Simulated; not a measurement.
```
! title: Lattice dynamics of NaCl(001) slab, 2 layers
! method: DFT PBEsol, scalar-relativistic, plane waves, PAW
! program: unnamed code
! settings of one run: cutoff 420 eV, 8×8×1 k-mesh, 4×4×1 q-mesh, fixed occupations
! cost: 4 runs, 5.6 min in all on 8 threads of Arm Neoverse V1, shared host (the runs of this entry)
! notes: Values taken over the cell’s volume include its vacuum. The program’s warnings: phonon interpolation lacks quadrupole term and symmetry narrowed by fft grid. In a sheet or slab the interpolated bending branch near Γ is rough, since the rotational sum rule isn’t imposed. The starting cell was built on a prototype and not taken from a measurement. These are harmonic frequencies at zero temperature: anharmonic shifts, linewidths and thermal expansion are left out.
! space group after relaxation (within 0.01 Å): P4/nmm
! area per atom: 3.76 Å²
! gap on the k-mesh: 5.21 eV
! highest optical mode at the zone centre (no LO-TO term): 210 cm⁻¹
! lowest optical zone-centre mode: 65.0 cm⁻¹
! largest Born charge (third of the trace): -0.882 e
! lowest mode on the q mesh (acoustic modes at Γ apart): 33.4 cm⁻¹
! highest frequency on the path or at a solved wavevector: 249 cm⁻¹
! zero-point energy per atom: 26.2 meV
! heat capacity at 300 K: 23.9 J/(mol atoms K)
! vibrational entropy at 300 K: 37.7 J/(mol atoms K)
! imaginary modes on the 4×4×1 q mesh: none
CELL_PARAMETERS angstrom
2.74076 2.74076 0.00000
-2.74076 2.74076 0.00000
0.00000 0.00000 29.44002
ATOMIC_POSITIONS crystal
Cl 0.50000 0.50000 0.21881
Cl 0.00000 0.00000 0.31855
Na 0.00000 0.00000 0.22394
Na 0.50000 0.50000 0.31343
```

[Logs are printed without paths, hosts, clocks, repeated set-up lines and the standing remarks that a program may print on its own settings, such as how far it seeks lower states.]

[Hosts, paths, dates, database ids (printed as entryN), source tags and the programs' standing remarks are cut or masked in the printed files.]
